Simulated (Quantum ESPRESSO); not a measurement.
# ZrSi3 (Pm-3m): faulty phonon inputs

What do faulty inputs do to a phonon run on ZrSi3 (Pm-3m)?

Main program and level: Quantum ESPRESSO 7.5; DFT PBE, scalar-relativistic, plane waves, SPMS norm-conserving pseudopotentials.

The structure was built from a prototype and need not be the compound's stable phase.

## (1) Set-up

Symmetry: Pm-3m, No. 221, cubic system. Conventional cell: a = 3.993 Å, b = 3.993 Å, c = 3.993 Å, α = 90.00°, β = 90.00°, γ = 90.00°. Zr has 12 Si at 2.82 Å nearest. Nearest to Si lie 4 Zr at 2.82 Å and 8 Si at 2.82 Å. Farther neighbours are not listed.

Coordinates:

```cif
data_structure
_symmetry_space_group_name_H-M 'Pm-3m'
_symmetry_Int_Tables_number 221
_cell_length_a 3.9928
_cell_length_b 3.9928
_cell_length_c 3.9928
_cell_angle_alpha 90.000
_cell_angle_beta 90.000
_cell_angle_gamma 90.000
_cell_volume 63.65
loop_
_atom_site_label
_atom_site_type_symbol
_atom_site_symmetry_multiplicity
_atom_site_Wyckoff_symbol
_atom_site_fract_x
_atom_site_fract_y
_atom_site_fract_z
_atom_site_occupancy
Zr1 Zr 1 a 0.00000 0.00000 0.00000 1
Si1 Si 3 c 0.00000 0.50000 0.50000 1
```

## (2) Self-consistent run for the response

The response is built on this ground state, so it is converged far tighter than an energy would need. Occupations are smeared.

scf.in

```
 &control
    calculation='scf',
    prefix='x',
    outdir='./tmp',
    pseudo_dir='./pseudo',
    tprnfor=.true.,
    tstress=.true.,
 /
 &system
    ibrav=1,
    celldm(1)=7.54526724,
    nat=4,
    ntyp=2,
    ecutwfc=60.0,
    occupations='smearing',
    smearing='mv',
    degauss=0.02,
 /
 &electrons
    conv_thr=1.0d-12,
    mixing_beta=0.7,
    electron_maxstep=100,
 /
ATOMIC_SPECIES
 Zr     91.2240  Zr.upf
 Si     28.0850  Si.upf
ATOMIC_POSITIONS crystal
 Zr     0.000000000   0.000000000   0.000000000
 Si     0.000000000   0.500000000   0.500000000
 Si     0.500000000   0.000000000   0.500000000
 Si     0.500000000   0.500000000   0.000000000
K_POINTS automatic
 10 10 10 0 0 0
```

Command:

```sh
$ OMP_NUM_THREADS=1 mpirun -n 4 pw.x -nk 4 -in scf.in > scf.out
```

The log of the run:

```text
[banners, grids, parts of the stress and lines that vanish by symmetry left out]
Program PWSCF v.7.5
     bravais-lattice index     =            1
     lattice parameter (alat)  =       7.5453  a.u.
[...]
kinetic-energy cutoff     =      60.0000  Ry
     charge density cutoff     =     240.0000  Ry
     scf convergence threshold =      1.0E-12
[...]
Exchange-correlation= PBE
                           (   1   4   3   4   0   0   0)
[...]
48 Sym. Ops., with inversion, found
[...]
number of k points=    56  Marzari-Vanderbilt smearing, width (Ry)=  0.0200
[...]
End of self-consistent calculation
[...]
the Fermi energy is    12.8171 ev
!    total energy              =    -127.30960324 Ry
[...]
convergence has been achieved in  12 iterations
[...]
atom    1 type  1   force =     0.00000000    0.00000000    0.00000000
     atom    2 type  2   force =     0.00000000    0.00000000    0.00000000
     atom    3 type  2   force =     0.00000000    0.00000000    0.00000000
     atom    4 type  2   force =     0.00000000    0.00000000    0.00000000
     Total force =     0.000000     Total SCF correction =     0.000000
[...]
total   stress  (Ry/bohr**3)                   (kbar)     P=        0.00
[...]
XML data file, charge density, pseudopotentials, collected wavefunctions

   JOB DONE.
```

Run time: 18 s. Hardware: 4 MPI ranks of Arm Neoverse V1, shared host; 74 s of CPU time.

Read from the output:

```
volume per atom   : 15.91 Å³
pressure          : 0 GPa
gap on the k-mesh : 0 eV
```

The cell stands at 0 GPa, close enough for phonons.

## (3) Linear response at Γ

At q = 0 one unit cell holds all displacements; symmetry groups them into irreducible representations that are solved one by one. With smeared occupations no response to a homogeneous field can be asked.

ph.in

```
phonons
 &inputph
    prefix='x',
    outdir='./tmp',
    fildyn='g.dyn',
    tr2_ph=1.0d-18,
    alpha_mix(1)=0.4,
    nmix_ph=8,
 /
0.000000000000 0.000000000000 0.000000000000
```

Command:

```sh
$ OMP_NUM_THREADS=1 mpirun -n 4 ph.x -nk 4 -in ph.in > ph.out
```

The log of the run:

```text
[banners, grids, parts of the stress and lines that vanish by symmetry left out]
[banner, memory and clock lines left out]
Program PHONON v.7.5

     ./tmp/x.save/

     IMPORTANT: XC functional enforced from input :
     Exchange-correlation= PBE
                           (   1   4   3   4   0   0   0)
     Any further DFT definition will be discarded
     Please, verify this is what you really want

     G-vector sticks info

     Reading collected, re-writing distributed wavefunctions in ./tmp/

     Number and degeneracy of irreps per q-point
       N         xq(1)         xq(2)         xq(3)   N irreps
       1   0.000000000   0.000000000   0.000000000       4
        3   3   3   3

     Calculation of q =    0.0000000   0.0000000   0.0000000

     phonons

     bravais-lattice index     =            1
     lattice parameter (alat)  =       7.5453  a.u.
     unit-cell volume          =     429.5600 (a.u.)^3
     number of atoms/cell      =            4
     number of atomic types    =            2
     kinetic-energy cut-off    =      60.0000  Ry
     charge density cut-off    =     240.0000  Ry
     convergence threshold     =      1.0E-18
     beta                      =       0.4000
     number of iterations used =            8
     Exchange-correlation= PBE
                           (   1   4   3   4   0   0   0)

     celldm(1)=    7.54527  celldm(2)=    0.00000  celldm(3)=    0.00000
     celldm(4)=    0.00000  celldm(5)=    0.00000  celldm(6)=    0.00000

     crystal axes: (cart. coord. in units of alat)
               a(1) = (  1.0000  0.0000  0.0000 )
               a(2) = (  0.0000  1.0000  0.0000 )
               a(3) = (  0.0000  0.0000  1.0000 )

     reciprocal axes: (cart. coord. in units 2 pi/alat)
               b(1) = (  1.0000  0.0000  0.0000 )
               b(2) = (  0.0000  1.0000  0.0000 )
               b(3) = (  0.0000  0.0000  1.0000 )

     Atoms inside the unit cell:

     Cartesian axes

     site n.  atom      mass           positions (alat units)
        1  Zr     91.2240   tau(    1) = (    0.00000    0.00000    0.00000  )
        2  Si     28.0850   tau(    2) = (    0.00000    0.50000    0.50000  )
        3  Si     28.0850   tau(    3) = (    0.50000    0.00000    0.50000  )
        4  Si     28.0850   tau(    4) = (    0.50000    0.50000    0.00000  )

     Computing dynamical matrix for
                    q = (   0.0000000   0.0000000   0.0000000 )

     49 Sym.Ops. (with q -> -q+G )

     G cutoff =  346.0993  (  27081 G-vectors)     FFT grid: ( 40, 40, 40)

     number of k points=    56  Marzari-Vanderbilt smearing, width (Ry)=  0.0200
                       cart. coord. in units 2pi/alat
        k(    1) = (   0.0000000   0.0000000   0.0000000), wk =   0.0020000
        k(    2) = (   0.0000000   0.0000000   0.1000000), wk =   0.0120000
        k(    3) = (   0.0000000   0.0000000   0.2000000), wk =   0.0120000
        [... further k-points left out ...]

     PseudoPot. # 1 for Zr read from file:
     ./pseudo/Zr.upf
     Pseudo is Norm-conserving + core correction, Zval = 12.0
     Using radial grid of 1612 points,  6 beta functions with:
                l(1) =   0
                l(2) =   0
                l(3) =   1
                l(4) =   1
                l(5) =   2
                l(6) =   2

     PseudoPot. # 2 for Si read from file:
     ./pseudo/Si.upf
     Pseudo is Norm-conserving + core correction, Zval =  4.0
     Using radial grid of 1524 points,  6 beta functions with:
                l(1) =   0
                l(2) =   0
                l(3) =   1
                l(4) =   1
                l(5) =   2
                l(6) =   2

     Mode symmetry, O_h (m-3m)  point group:

     Atomic displacements:
     There are    4 irreducible representations

     Representation     1      3 modes -  To be done

     Representation     2      3 modes -  To be done

     Representation     3      3 modes -  To be done

     Representation     4      3 modes -  To be done

     Alpha used in Ewald sum =   2.3000

     Representation #   1 modes #   1   2   3

     Self-consistent Calculation
      iter #   1   av.it.:   6.4
      thresh= 1.000E-02 alpha_mix =  0.400 |ddv_scf|^2 =  1.895E-07
      iter #   2   av.it.:  13.5
      thresh= 4.353E-05 alpha_mix =  0.400 |ddv_scf|^2 =  1.520E-09
      iter #   3   av.it.:  13.8
      thresh= 3.899E-06 alpha_mix =  0.400 |ddv_scf|^2 =  1.616E-10
      iter #   4   av.it.:  14.4
      thresh= 1.271E-06 alpha_mix =  0.400 |ddv_scf|^2 =  4.724E-12
      iter #   5   av.it.:  14.5
      thresh= 2.173E-07 alpha_mix =  0.400 |ddv_scf|^2 =  8.073E-14
      iter #   6   av.it.:  14.7
      thresh= 2.841E-08 alpha_mix =  0.400 |ddv_scf|^2 =  9.441E-15
      iter #   7   av.it.:  14.9
      thresh= 9.716E-09 alpha_mix =  0.400 |ddv_scf|^2 =  2.246E-16
      iter #   8   av.it.:  14.8
      thresh= 1.499E-09 alpha_mix =  0.400 |ddv_scf|^2 =  3.905E-18
      iter #   9   av.it.:  14.4
      thresh= 1.976E-10 alpha_mix =  0.400 |ddv_scf|^2 =  1.302E-19

     End of self-consistent calculation

     Convergence has been achieved

     Representation #   2 modes #   4   5   6

     Self-consistent Calculation
      iter #   1   av.it.:   5.2
      thresh= 1.000E-02 alpha_mix =  0.400 |ddv_scf|^2 =  3.650E-08
      iter #   2   av.it.:  13.2
      thresh= 1.911E-05 alpha_mix =  0.400 |ddv_scf|^2 =  7.268E-10
      iter #   3   av.it.:  13.4
      thresh= 2.696E-06 alpha_mix =  0.400 |ddv_scf|^2 =  1.549E-10
      iter #   4   av.it.:  13.6
      thresh= 1.245E-06 alpha_mix =  0.400 |ddv_scf|^2 =  1.118E-11
      iter #   5   av.it.:  14.0
      thresh= 3.344E-07 alpha_mix =  0.400 |ddv_scf|^2 =  5.523E-14
[...]
End of self-consistent calculation

     Convergence has been achieved

     Representation #   3 modes #   7   8   9

     Self-consistent Calculation
[...]
End of self-consistent calculation

     Convergence has been achieved

     Representation #   4 modes #  10  11  12

     Self-consistent Calculation
[...]
iter #   2   av.it.:  13.5
      thresh= 7.527E-06 alpha_mix =  0.400 |ddv_scf|^2 =  8.922E-10
      iter #   3   av.it.:  14.2
      thresh= 2.987E-06 alpha_mix =  0.400 |ddv_scf|^2 =  4.538E-11
      iter #   4   av.it.:  14.1
      thresh= 6.736E-07 alpha_mix =  0.400 |ddv_scf|^2 =  3.222E-13
      iter #   5   av.it.:  14.6
      thresh= 5.676E-08 alpha_mix =  0.400 |ddv_scf|^2 =  2.031E-14
      iter #   6   av.it.:  14.4
      thresh= 1.425E-08 alpha_mix =  0.400 |ddv_scf|^2 =  1.079E-16
      iter #   7   av.it.:  14.7
      thresh= 1.039E-09 alpha_mix =  0.400 |ddv_scf|^2 =  9.929E-18
      iter #   8   av.it.:  14.2
      thresh= 3.151E-10 alpha_mix =  0.400 |ddv_scf|^2 =  4.025E-20

     End of self-consistent calculation

     Convergence has been achieved

     Number of q in the star =    1
     List of q in the star:
          1   0.000000000   0.000000000   0.000000000

     Diagonalizing the dynamical matrix

     q = (    0.000000000   0.000000000   0.000000000 )

 **************************************************************************
     freq (    1) =      -3.337737 [THz] =    -111.334938 [cm-1]
     freq (    2) =      -3.337737 [THz] =    -111.334938 [cm-1]
     freq (    3) =      -3.337737 [THz] =    -111.334938 [cm-1]
     freq (    4) =       0.022096 [THz] =       0.737032 [cm-1]
     freq (    5) =       0.022096 [THz] =       0.737032 [cm-1]
     freq (    6) =       0.022096 [THz] =       0.737032 [cm-1]
     freq (    7) =       7.560986 [THz] =     252.207341 [cm-1]
     freq (    8) =       7.560986 [THz] =     252.207341 [cm-1]
     freq (    9) =       7.560986 [THz] =     252.207341 [cm-1]
     freq (   10) =       7.900549 [THz] =     263.533950 [cm-1]
     freq (   11) =       7.900549 [THz] =     263.533950 [cm-1]
     freq (   12) =       7.900549 [THz] =     263.533950 [cm-1]
 **************************************************************************

     Mode symmetry, O_h (m-3m)  point group:

     freq (   1-   3) =       -111.3  [cm-1]   --> T_1u G_15  G_4- I
     freq (   4-   6) =          0.7  [cm-1]   --> T_1u G_15  G_4- I
     freq (   7-   9) =        252.2  [cm-1]   --> T_2u G_25  G_5-
     freq (  10-  12) =        263.5  [cm-1]   --> T_1u G_15  G_4- I
```

Wall time 7.3 min (4 MPI ranks).

This step gave:

```yaml
largest_acoustic_frequency_at_the_zone_centre_before_the_sum_rule: 0.74 cm⁻¹
highest_optical_zone_centre_mode_no_lo_to_term: 263.5 cm⁻¹
lowest_optical_zone_centre_mode: -111.3 cm⁻¹
```

The acoustic modes at Γ come out as far as 0.7 cm⁻¹ from zero, where they should vanish, a small numerical error. The lowest optical mode is imaginary, 111i cm⁻¹, an instability at this level and on this k mesh.

## (4) Zone-centre response: a field response of a metal

It starts from a fresh copy of the ground state of step 2.

ph.in: that of step 3 with these lines changed.

```diff
@@ -4,4 +4,5 @@
     outdir='./tmp',
-    fildyn='g.dyn',
+    fildyn='b.dyn',
     tr2_ph=1.0d-18,
+    epsil=.true.,
     alpha_mix(1)=0.4,
```

The log of the run:

```text
[banner, memory and clock lines left out]
Program PHONON v.7.5

     ./tmp/x.save/

     IMPORTANT: XC functional enforced from input :
     Exchange-correlation= PBE
                           (   1   4   3   4   0   0   0)
     Any further DFT definition will be discarded
     Please, verify this is what you really want

     G-vector sticks info

     Reading collected, re-writing distributed wavefunctions in ./tmp/

 %%%%%%%%%%%%%%%%%%%%%%%%%%%%%%%%%%%%%%%%%%%%%%%%%%%%%%%%%%%%%%%%%%%%%%%%%%%%%%
     Error in routine phq_readin (1):
     no elec. field with metals
 %%%%%%%%%%%%%%%%%%%%%%%%%%%%%%%%%%%%%%%%%%%%%%%%%%%%%%%%%%%%%%%%%%%%%%%%%%%%%%

     stopping ...
```

The job ended after 0.79 s (4 MPI ranks).

The program refused the input: “Error in routine phq_readin (1): no elec. field with metals”.

The fault: a field response of a metal.

A metal screens a static field, so ε∞ and Born charges aren't defined; the key has to go.

## (5) Linear response at Γ: electron-phonon sums without their files

It starts from a fresh copy of the ground state of step 2.

ph.in: that of step 4 with these lines changed.

```diff
@@ -6,5 +6,5 @@
     tr2_ph=1.0d-18,
-    epsil=.true.,
     alpha_mix(1)=0.4,
     nmix_ph=8,
+    electron_phonon='interpolated',
  /
```

The log of the run:

```text
[banner, memory and clock lines left out]
Program PHONON v.7.5

     ./tmp/x.save/

     IMPORTANT: XC functional enforced from input :
     Exchange-correlation= PBE
                           (   1   4   3   4   0   0   0)
     Any further DFT definition will be discarded
     Please, verify this is what you really want

     G-vector sticks info

     Reading collected, re-writing distributed wavefunctions in ./tmp/

 %%%%%%%%%%%%%%%%%%%%%%%%%%%%%%%%%%%%%%%%%%%%%%%%%%%%%%%%%%%%%%%%%%%%%%%%%%%%%%
     Error in routine phq_readin (1):
     El-ph needs a DeltaVscf file
 %%%%%%%%%%%%%%%%%%%%%%%%%%%%%%%%%%%%%%%%%%%%%%%%%%%%%%%%%%%%%%%%%%%%%%%%%%%%%%

     stopping ...
```

Run time: 0.8 s. Hardware: 4 MPI ranks.

The program refused the input: “Error in routine phq_readin (1)”.

The fault: electron-phonon sums without their files.

The sums need a metal and the stored change of the potential (fildvscf).

## (6) Results

```yaml
a_field_response_of_a_metal_ph_x: refused: Error in routine phq_readin (1): no elec. field with metals
electron_phonon_sums_without_their_files_ph_x: refused: Error in routine phq_readin (1)
```

What this shows: An error message ends the chain for a field response of a metal and electron-phonon sums without their files.

[Host names and launcher messages were left out of these logs when they were recorded.]

[Logs are printed without paths, hosts, clocks, repeated set-up lines and the standing remarks that a program may print on its own settings, such as how far it seeks lower states.]

[Hosts, paths, dates, database ids (printed as entryN), source tags and the programs' standing remarks are cut or masked in the printed files.]
